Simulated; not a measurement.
# ZrB2 (P6/mmm): thermal expansion from first principles

How much does ZrB2 expand with temperature?

Method: DFT PBEsol, scalar-relativistic, plane waves, PAW; PAW set soft_1.

## (1) The structure

Symmetry: P6/mmm, No. 191, hexagonal system. The conventional cell has a = 3.170 Å, b = 3.170 Å, c = 3.533 Å, α = 90.00°, β = 90.00°, γ = 120.00°. Zr has 12 B at 2.54 Å nearest. Nearest to B lie 3 B at 1.83 Å and 6 Zr at 2.54 Å. Farther neighbours are not listed.

## (2) A first coarse run

A cheap single point shows whether the cell is a metal or an insulator and how far it is from rest; that sets the k-mesh and the occupations of what follows.

The input, input.yaml:

```yaml
crystal:
  lattice:
    - [3.17, 0.0, 0.0]
    - [-1.585, 2.74530053, 0.0]
    - [0.0, 0.0, 3.533]
  atoms:
    - { symbol: Zr, position: [0.0, 0.0, 0.0] }
    - { symbol: B, position: [0.3333333333, 0.6666666667, 0.5] }
    - { symbol: B, position: [0.6666666667, 0.3333333333, 0.5] }
kpoints:
  mp_grid: { grid: [6, 6, 6] }
hamiltonian:
  xc: pbesol
  pseudopotentials: { kind: paw, paw: { folder: soft_1 }, xc_functional: pbe }
scf:
  occupations: { method: gaussian, width: 0.1 }
  lower_state_search: "off"
output:
  forces: true
  stress: true
  eigenvalues: true
```

Started as:

```bash
$ dft run input.yaml --threads 18 --pin off --max-ram 92160MiB --backend cuda --events-out ev --progress --plain --runs-dir out --max-vram 78GiB
```

Numbers of over 12 decimals in the logs are rounded to 6 here.

What it wrote:

```text
Engine: dft, aarch64-unknown-linux-gnu
Pseudopotentials: kind: paw
Pseudopotential: Zr, paw, valence charge 12, recommended cutoff 420 eV (normal), soft_1/Zr.paw
Pseudopotential: B, paw, valence charge 3, recommended cutoff 420 eV (normal), soft_1/B.paw
Functional definition: PBEsol
  exchange = pbesol_x
  correlation = pbesol_c
device memory: the entry about to start is reckoned to put 0.7 GiB on a device that reports 148.6 GiB free (of which the cap on the GPU budget leaves the run 78.0 GiB)
GPU FFT provider: cuFFT
GPU libraries: cuBLAS 13.8.1, cuFFT 12.4.0, cuSOLVER 12.3.2
GPU matrix products: emulated (plane waves: as basis.precision tells), large ones in fixed point in workspaces of 1.00 GiB
Crystal: 3 atoms, lattice volume = 30.746 Å³
Basis set: ecut = 420 eV, 575 PW (Γ), exchange–correlation on 48×48×48 points (8 copies of the dense FFT grid, shifted against one another)
Bands: 13, of which v1, the nominal top of the filled ones, is band 9 counted from 1 (8 counted from 0)
Symmetry: 24 space group operations
Space group: P6/mmm (ITA 191), of the structure as read, at distance tolerance 3.1e-5 Å
k-points: 28 of 216
Non-local potential: Zr, projectors of the file, l = 0: 3, l = 1: 2, l = 2: 2, l = 3: 1
Non-local potential: B, projectors of the file, l = 0: 2, l = 1: 2, l = 2: 1
PAW form: soft (Blöchl's): semilocal exchange-correlation on the pseudo side does not see the compensation charge
PAW frozen core: Zr, regenerated for the run's functional, and the local potential with it (the file was generated under x = pbe(κ = 0.804, μ = 0.219515), c = pbe(β = 0.066725))
PAW frozen core: B, regenerated for the run's functional, and the local potential with it (the file was generated under x = pbe(κ = 0.804, μ = 0.219515), c = pbe(β = 0.066725))
PAW one-centre angular grid: Zr, 590 points (default); XC on 64 Gauss nodes
PAW one-centre angular grid: B, 110 points (default); XC on 64 Gauss nodes
Initial density: superposition of atomic densities (chi_scale 0.1, normalization cell, long waves kept (reshape's long-wave potential 0.00 eV rms))
Initial wavefunctions: pseudopotential atomic-orbital guess
GPU buffer pool allocated for 13824 grid points (all kernels)
GPU transforms: local potential and band sums: pruned to the plane-wave sphere, on 24×24×24
Functional: x = pbesol(κ = 0.804, μ = 0.123457), c = pbesol(β = 0.046)
SCF iter   1: F=—  HF=-4437.664756 eV  |F-HF|=—  |Δ(HF+E_count)|=         —  Δρ=5.39e-2  dr2=1.64e0  ethr=3.10e-3  ⟨swp⟩=5.0  Hψ=1825  notcnv=0
preconditioner: auto → none  [insulator: Δε(μ)=0.231 eV  Ē_g=16.959 eV  σ=0.100 eV  W_gap=0.54  n_scr=8 (ndim 8)  ℏωp=26.8 eV  f_vac=0.000  D(μ)=1.36/eV (n_scr^D=8)  ε∞_Penn≈3.5]
SCF iter   2: F=—  HF=-4437.274881 eV  |F-HF|=—  |Δ(HF+E_count)|=   3.90e-1  Δρ=2.51e-2  dr2=3.44e-1  ethr=3.10e-3  ⟨swp⟩=2.7  Hψ=899  notcnv=0
SCF iter   3: F=—  HF=-4437.182820 eV  |F-HF|=—  |Δ(HF+E_count)|=   9.21e-2  Δρ=8.72e-3  dr2=1.26e-2  ethr=1.91e-3  ⟨swp⟩=2.0  Hψ=702  notcnv=0
SCF iter   4: F=—  HF=-4437.184706 eV  |F-HF|=—  |Δ(HF+E_count)|=   1.89e-3  Δρ=1.30e-3  dr2=3.43e-4  ethr=6.99e-5  ⟨swp⟩=2.6  Hψ=573  notcnv=0
SCF iter   5: F=—  HF=-4437.184807 eV  |F-HF|=—  |Δ(HF+E_count)|=   1.01e-4  Δρ=1.36e-4  dr2=3.40e-6  ethr=1.91e-6  ⟨swp⟩=2.4  Hψ=549  notcnv=0
SCF iter   6: F=—  HF=-4437.184804 eV  |F-HF|=—  |Δ(HF+E_count)|=   2.74e-6  Δρ=2.61e-5  dr2=1.82e-7  ethr=1.89e-8  ⟨swp⟩=2.0  Hψ=612  notcnv=0
SCF iter   7: F=-4437.184804 eV  HF=-4437.184804 eV  |F-HF|=1.61e-9  |Δ(HF+E_count)|=   2.54e-8  Δρ=4.39e-6  dr2=3.82e-9  ethr=5.56e-10  ⟨swp⟩=5.0  Hψ=2130  notcnv=0
SCF 1 converged in 7 iterations: F = -4437.184804 eV  dr2 = 3.82e-9
  greatest PAW one-centre occupation: 0.996 electrons in one spin orbital (limit 2), on the Zr atom at site 0 (counted from 0), in its partial waves of l = 0
SCF converged after 7 iterations
Free energy (F): -4437.184804 eV
Harris-Foulkes:  -4437.184804 eV  (|F-HF|=1.61e-9)
Internal energy: -4437.179727 eV  (E = F + TS)
E sigma→0 (E₀):  -4437.182266 eV
Entropy (-TS):   -0.005078 eV (-1.693 meV/atom)
Fermi energy:    15.270921 eV
--- Per-component energies (eV) ---
  E_band       = -26.725491
  E_kinetic    = 417.976400
  E_local      = -529.385222  (includes V_loc(G=0)·N_el)
  E_nonlocal   = 91.002583
  E_hartree    = 178.618764
  E_xc         = -221.496238
  E_vxc        = -262.901726  (∫ρ·V_xc dr)
  E_paw        = -3059.906528  (= ΣΔE_a)
  E_vpaw       = -100.654226  (= ΣTr[D̂ρ^β])
  E_aug_tail   = -0.000010  (compensation charges beyond the density's cutoff)
  E_ewald      = -1314.184620
  E_core_change = 0.195143  (= ΣΔE_core)
  E_smearing   = -0.005078  (= −TS)
  E_closure    = -0.000000  (closes the sum)
  Σ components = -4437.184804   (vs F -4437.184804, Δ=0.00e0)
--- Forces (eV/Å), atoms counted from 1 ---
  atom   1  Zr     0.00000000     0.00000000     0.00000000
  atom   2  B     -0.00000000     0.00000000     0.00000000
  atom   3  B      0.00000000     0.00000000     0.00000000
  max |Σ_I F_I| component: 1.85e-17 eV/Å
--- Stress (GPa, compression-positive) ---
       -3.061145       0.000000       0.000000
       -0.000000      -3.061145       0.000000
        0.000000       0.000000      -5.373153
  P = ⅓ Tr σ = -3.8318 GPa (-38.318 kbar)
--- Band table (eV; the first three rows and the last of 28) ---
  k-point 0: bands = [... 5 lower, 13.0347, 13.0347, 13.0404, 13.3321, 19.0450, 19.0450, 19.8574, 19.8574]
  k-point 1: bands = [... 5 lower, 11.3819, 13.2947, 13.2947, 14.8770, 17.6566, 17.6566, 19.0686, 19.0686]
  k-point 2: bands = [... 5 lower, 9.6184, 14.0239, 14.0239, 16.3992, 16.3992, 16.5379, 17.4856, 17.4856]
  k-point 27: bands = [... 5 lower, 6.9363, 10.7353, 12.9941, 12.9941, 19.7318, 21.7060, 21.7060, 22.2578]
```

It took 1 s on 1 × NVIDIA GB200 with 18 threads of Arm Neoverse V2, shared host; peak memory 1.1 GiB; 1.7 s of CPU time.

In the SCF lines HF is the Harris–Foulkes energy and dr2 the Hartree energy of the density residual, in eV; the loop may stop once dr2 is under the threshold and the program's other checks hold. Hψ counts applications of the Hamiltonian.

Numbers from this step:

| Item | Value |
| --- | --- |
| pressure | -3.832 GPa |
| volume per atom | 10.25 Å³/atom |
| gap on the k-mesh | 0 eV |

The start is under -3.8 GPa at this level and looks like a metal on this mesh.

## (3) Relaxation

The vibrations must be taken about the equilibrium of this functional, not about the starting cell, so the structure is relaxed.

input.yaml: that of step 2 with these lines changed.

```diff
@@ -10,3 +10,3 @@
 kpoints:
-  mp_grid: { grid: [6, 6, 6] }
+  mp_grid: { grid: [15, 15, 12] }
 hamiltonian:
@@ -21 +21,6 @@
   eigenvalues: true
+relax:
+  adjacent_minimum: "off"
+  f_tol: 0.005
+  max_steps: 80
+  cell: { stress_tol: 0.05 }
```

What it wrote:

```text
[...]
Crystal: 3 atoms, lattice volume = 30.746 Å³
Basis set: ecut = 420 eV, 575 PW (Γ), exchange–correlation on 48×48×48 points (8 copies of the dense FFT grid, shifted against one another)
Bands: 13, of which v1, the nominal top of the filled ones, is band 9 counted from 1 (8 counted from 0)
Symmetry: 24 space group operations
[...]
k-points: 189 of 2700
[...]
SCF iter   1: F=—  HF=-4437.716447 eV  |F-HF|=—  |Δ(HF+E_count)|=         —  Δρ=5.36e-2  dr2=1.63e0  ethr=3.10e-3  ⟨swp⟩=5.0  Hψ=12114  notcnv=0
[...]
SCF iter   2: F=—  HF=-4437.342852 eV  |F-HF|=—  |Δ(HF+E_count)|=   3.74e-1  Δρ=2.69e-2  dr2=3.69e-1  ethr=3.10e-3  ⟨swp⟩=2.1  Hψ=4796  notcnv=0
[...]
SCF iter   6: F=-4437.236818 eV  HF=-4437.236818 eV  |F-HF|=1.15e-8  |Δ(HF+E_count)|=   2.22e-8  Δρ=9.45e-6  dr2=1.98e-8  ethr=5.56e-10  ⟨swp⟩=5.2  Hψ=13416  notcnv=0
SCF 1 converged in 6 iterations: F = -4437.236818 eV  dr2 = 1.98e-8
[...]
relax step   1: F+E_penalty+E_count = -4437.23681778 eV  Δ(F+E_penalty+E_count) = +0.000e0 eV  max|allowed force component| = 4.934e-17 eV/Å  Δτ_max = 0.0000 Å  P = -4.061 GPa  Ω = 30.746 Å³  (6 SCF iters, dr2 threshold 1.00e-7 eV, accepted)
[...]
Crystal: 3 atoms, lattice volume = 29.975 Å³
Basis set: ecut = 420 eV, 563 PW (Γ), exchange–correlation on 48×48×48 points (8 copies of the dense FFT grid, shifted against one another)
[...]
iter 1 solved again at ethr=2.30e-5 eV; its pass at ethr=3.10e-3 eV (dr2=4.14e-3 eV) is discarded
[...]
SCF iter   2: F=—  HF=-4437.240921 eV  |F-HF|=—  |Δ(HF+E_count)|=   8.60e-4  Δρ=1.11e-3  dr2=7.17e-4  ethr=2.10e-5  ⟨swp⟩=2.0  Hψ=3393  notcnv=0
[...]
SCF iter   5: F=-4437.240695 eV  HF=-4437.240695 eV  |F-HF|=3.33e-9  |Δ(HF+E_count)|=   2.45e-7  Δρ=6.87e-6  dr2=5.19e-9  ethr=1.51e-9  ⟨swp⟩=2.0  Hψ=9030  notcnv=0
SCF 2 converged in 5 iterations: F = -4437.240695 eV  dr2 = 5.19e-9
relax step   2: F+E_penalty+E_count = -4437.24069483 eV  Δ(F+E_penalty+E_count) = -3.877e-3 eV  max|allowed force component| = 1.480e-16 eV/Å  Δτ_max = 0.0000 Å  P = +2.077 GPa  Ω = 29.975 Å³  energy of the carried Pulay correction = +4.369e-4 eV  (5 SCF iters, dr2 threshold 3.00e-7 eV, accepted)
[...]
Crystal: 3 atoms, lattice volume = 30.216 Å³
[...]
SCF iter   6: F=-4437.243651 eV  HF=-4437.243651 eV  |F-HF|=9.09e-13  |Δ(HF+E_count)|=  1.09e-11  Δρ=6.40e-8  dr2=3.88e-13  ethr=1.00e-12  ⟨swp⟩=1.2  Hψ=7737  notcnv=0
SCF 3 converged in 6 iterations: F = -4437.243651 eV  dr2 = 3.88e-13
relax step   3: F+E_penalty+E_count = -4437.24365084 eV  Δ(F+E_penalty+E_count) = -2.956e-3 eV  max|allowed force component| = 2.899e-16 eV/Å  Δτ_max = 0.0000 Å  P = +0.180 GPa  Ω = 30.216 Å³  energy of the carried Pulay correction = +3.023e-4 eV  (6 SCF iters, dr2 threshold 3.00e-7 eV, accepted)
[...]
relax step   4: F+E_penalty+E_count = -4437.24377854 eV  Δ(F+E_penalty+E_count) = -1.277e-4 eV  max|allowed force component| = 2.344e-16 eV/Å  Δτ_max = 0.0000 Å  P = -0.057 GPa  Ω = 30.240 Å³  energy of the carried Pulay correction = +2.875e-4 eV  (6 SCF iters, dr2 threshold 3.00e-7 eV, accepted)
[...]
relax step   5: F+E_penalty+E_count = -4437.24378392 eV  Δ(F+E_penalty+E_count) = -5.377e-6 eV  max|allowed force component| = 1.974e-16 eV/Å  Δτ_max = 0.0000 Å  P = -0.000 GPa  Ω = 30.233 Å³  energy of the carried Pulay correction = +2.914e-4 eV  (7 SCF iters, dr2 threshold 1.33e-8 eV, accepted)
[...]
SCF iter   8: F=-4437.243507 eV  HF=-4437.243507 eV  |F-HF|=9.09e-13  |Δ(HF+E_count)|=  1.82e-12  Δρ=1.54e-10  dr2=3.60e-18  ethr=1.00e-12  ⟨swp⟩=2.0  Hψ=5941  notcnv=0
SCF 6 converged in 8 iterations: F = -4437.243507 eV  dr2 = 3.60e-18
relax step   6: F+E_penalty+E_count = -4437.24350707 eV  Δ(F+E_penalty+E_count) = +2.769e-4 eV  max|allowed force component| = 1.419e-16 eV/Å  Δτ_max = 0.0000 Å  P = -0.014 GPa  Ω = 30.233 Å³  stress off target by 1.68e-2 GPa  SCF on the basis re-selected at this cell (its energy is not comparable with the rows above)  (8 SCF iters)
basis re-selected at this cell: Δ(F+E_penalty+E_count) = +2.769e-4 eV, ΔP = -0.014 GPa vs the last step (what re-selecting the basis moved, of the pressure what is left beyond the Pulay correction that the steps carried, after the strain that the cell walked since its last selection, with what the two solves' SCF thresholds leave and, on support functions, any second-order correction that the steps lacked; it is no m [...]
SCF converged after 8 iterations
Free energy (F): -4437.243507 eV
[...]
Internal energy: -4437.242437 eV  (E = F + TS)
E sigma→0 (E₀):  -4437.242972 eV
Entropy (-TS):   -0.001071 eV (-0.357 meV/atom)
Fermi energy:    15.922305 eV
[...]
--- Stress (GPa, compression-positive) ---
       -0.012835       0.000000       0.000000
        0.000000      -0.012835       0.000000
        0.000000       0.000000      -0.016846
  P = ⅓ Tr σ = -0.0142 GPa (-0.142 kbar)
--- Band table (eV; the first three rows and the last of 189) ---
  k-point 0: bands = [... 5 lower, 13.2596, 13.2596, 13.2827, 13.6430, 19.3998, 19.3998, 20.2313, 20.2313]
  k-point 1: bands = [... 5 lower, 12.5597, 13.3265, 13.3265, 14.3331, 18.8253, 18.8253, 20.0077, 20.0077]
  k-point 2: bands = [... 5 lower, 11.6495, 13.5251, 13.5251, 15.1691, 17.9628, 17.9628, 19.4177, 19.4177]
  k-point 188: bands = [... 5 lower, 7.1429, 11.0105, 13.2584, 13.2584, 20.1300, 22.1538, 22.1538, 22.6733]
--- Relaxed structure (5 steps of the walk, 5 accepted, 1 SCFs on fresh bases) ---
  F+E_penalty+E_count = -4437.24350707 eV   max|allowed force component| = 1.419e-16 eV/Å   (the final SCF, on the basis selected at the relaxed cell)
  cell:  # Å, volume = 30.2331 Å³
    - [3.154887, 0.0, 0.0]
    - [-1.577444, 2.732212, 0.0]
    - [0.0, 0.0, 3.507391]
  atoms:
    - { symbol: Zr, position: [0, 0.0, 0.0] }
    - { symbol: B, position: [0.333333, 0.666667, 0.5] }
    - { symbol: B, position: [0.666667, 0.333333, 0.5] }
```

Wall time 7.6 s (1 × NVIDIA GB200 with 18 threads); peak memory 1.1 GiB; 37 s of CPU time.

The steps of the relaxation:

| step | energy less that of the first step (eV) | largest force component (eV/Å) | pressure (GPa) | volume (Å³) |
| --- | --- | --- | --- | --- |
| 1 | 0.0000 | 0.0000 | -4.06 | 30.75 |
| 2 | -0.0039 | 0.0000 | 2.08 | 29.98 |
| 3 | -0.0068 | 0.0000 | 0.18 | 30.22 |
| 4 | -0.0070 | 0.0000 | -0.06 | 30.24 |
| 5 | -0.0070 | 0.0000 | 0.00 | 30.23 |
| 6* | -0.0067 | 0.0000 | -0.01 | 30.23 |

Relaxation steps marked * repeat the geometry before them on a plane-wave basis chosen anew for their cell, so energy and pressure can jump there.

Forces are held to the 24 operations that the run works with; a distortion that breaks them can't arise in this run.

| conventional cell, symmetrised | before | after | change |
| --- | --- | --- | --- |
| a (Å) | 3.170 | 3.155 | -0.5 % |
| b (Å) | 3.170 | 3.155 | -0.5 % |
| c (Å) | 3.533 | 3.507 | -0.7 % |
| volume (Å³/atom) | 10.25 | 10.08 | -1.7 % |

The relaxed structure:

```xyz
3
Lattice="3.1549 0.0000 0.0000 -1.5774 2.7322 0.0000 0.0000 0.0000 3.5074" Properties=species:S:1:pos:R:3 pbc="T T T"
Zr    0.0000    0.0000    0.0000
B     0.0000    1.8215    1.7537
B     1.5774    0.9107    1.7537
```

This step gave:

```
pressure        : -0.01417 GPa
volume per atom : 10.08 Å³/atom
```

The relaxation ends with a pressure of -0.01 GPa.

## (4) Relaxing to small residual forces and stress

The thresholds are tightened for a last relaxation ahead of the phonons, and where mesh or smearing change with them the cell follows.

input.yaml, the sections that differ from step 3:

```yaml
crystal:
  lattice:
    - [3.1548871776, 0.0, 0.0]
    - [-1.5774435888, 2.7322124419, 0.0]
    - [0.0, 0.0, 3.5073905914]
  atoms:
    - { symbol: Zr, position: [0.0, 0.0, 0.0] }
    - { symbol: B, position: [0.3333333333, 0.6666666667, 0.5] }
    - { symbol: B, position: [0.6666666667, 0.3333333333, 0.5] }
scf:
  occupations: { method: methfessel_paxton, width: 0.2 }
  lower_state_search: "off"
relax:
  adjacent_minimum: "off"
  f_tol: 0.001
  max_steps: 60
  cell: { stress_tol: 0.01 }
# kpoints, hamiltonian, output: as in step 3
```

What it wrote:

```text
[...]
GPU FFT provider: cuFFT
GPU libraries: cuBLAS 13.8.1, cuFFT 12.4.0, cuSOLVER 12.3.2
[...]
Crystal: 3 atoms, lattice volume = 30.233 Å³
Basis set: ecut = 420 eV, 563 PW (Γ), exchange–correlation on 48×48×48 points (8 copies of the dense FFT grid, shifted against one another)
[...]
k-point 188: bands = [... 5 lower, 7.1441, 11.0116, 13.2599, 13.2599, 20.1312, 22.1556, 22.1556, 22.6750]
--- Relaxed structure (2 steps of the walk, 2 accepted, 1 SCFs on fresh bases) ---
[...]
cell:  # Å, volume = 30.2306 Å³
    - [3.154737, 0.0, 0.0]
    - [-1.577369, 2.732083, 0]
    - [0.0, 0, 3.507434]
  atoms:
    - { symbol: Zr, position: [0, 0, 0] }
    - { symbol: B, position: [0.333333, 0.666667, 0.5] }
    - { symbol: B, position: [0.666667, 0.333333, 0.5] }
[key lines of the parts left out:]
SCF converged after 5 iterations
Free energy (F): -4437.242805 eV
Fermi energy:    15.918435 eV
P = ⅓ Tr σ = 0.0021 GPa (0.021 kbar)
```

The job ended after 3.8 s (1 × NVIDIA GB200 with 18 threads; peak memory 1 GiB).

Little changed from the start: no atom moved by 0.005 Å and no cell edge by 0.1 %.

Numbers from this step:

| Quantity | Value |
| --- | --- |
| pressure | 0.002124 GPa |

The residual pressure is 0.0021 GPa, small enough for phonons.

(Continued in part 2 of 2.)

[Logs are printed without paths, hosts, clocks, repeated set-up lines and the standing remarks that a program may print on its own settings, such as how far it seeks lower states.]

[Hosts, paths, dates, database ids (printed as entryN), source tags and the programs' standing remarks are cut or masked in the printed files.]

[A step with changed settings may run another functional than the one named; its input shows which.]
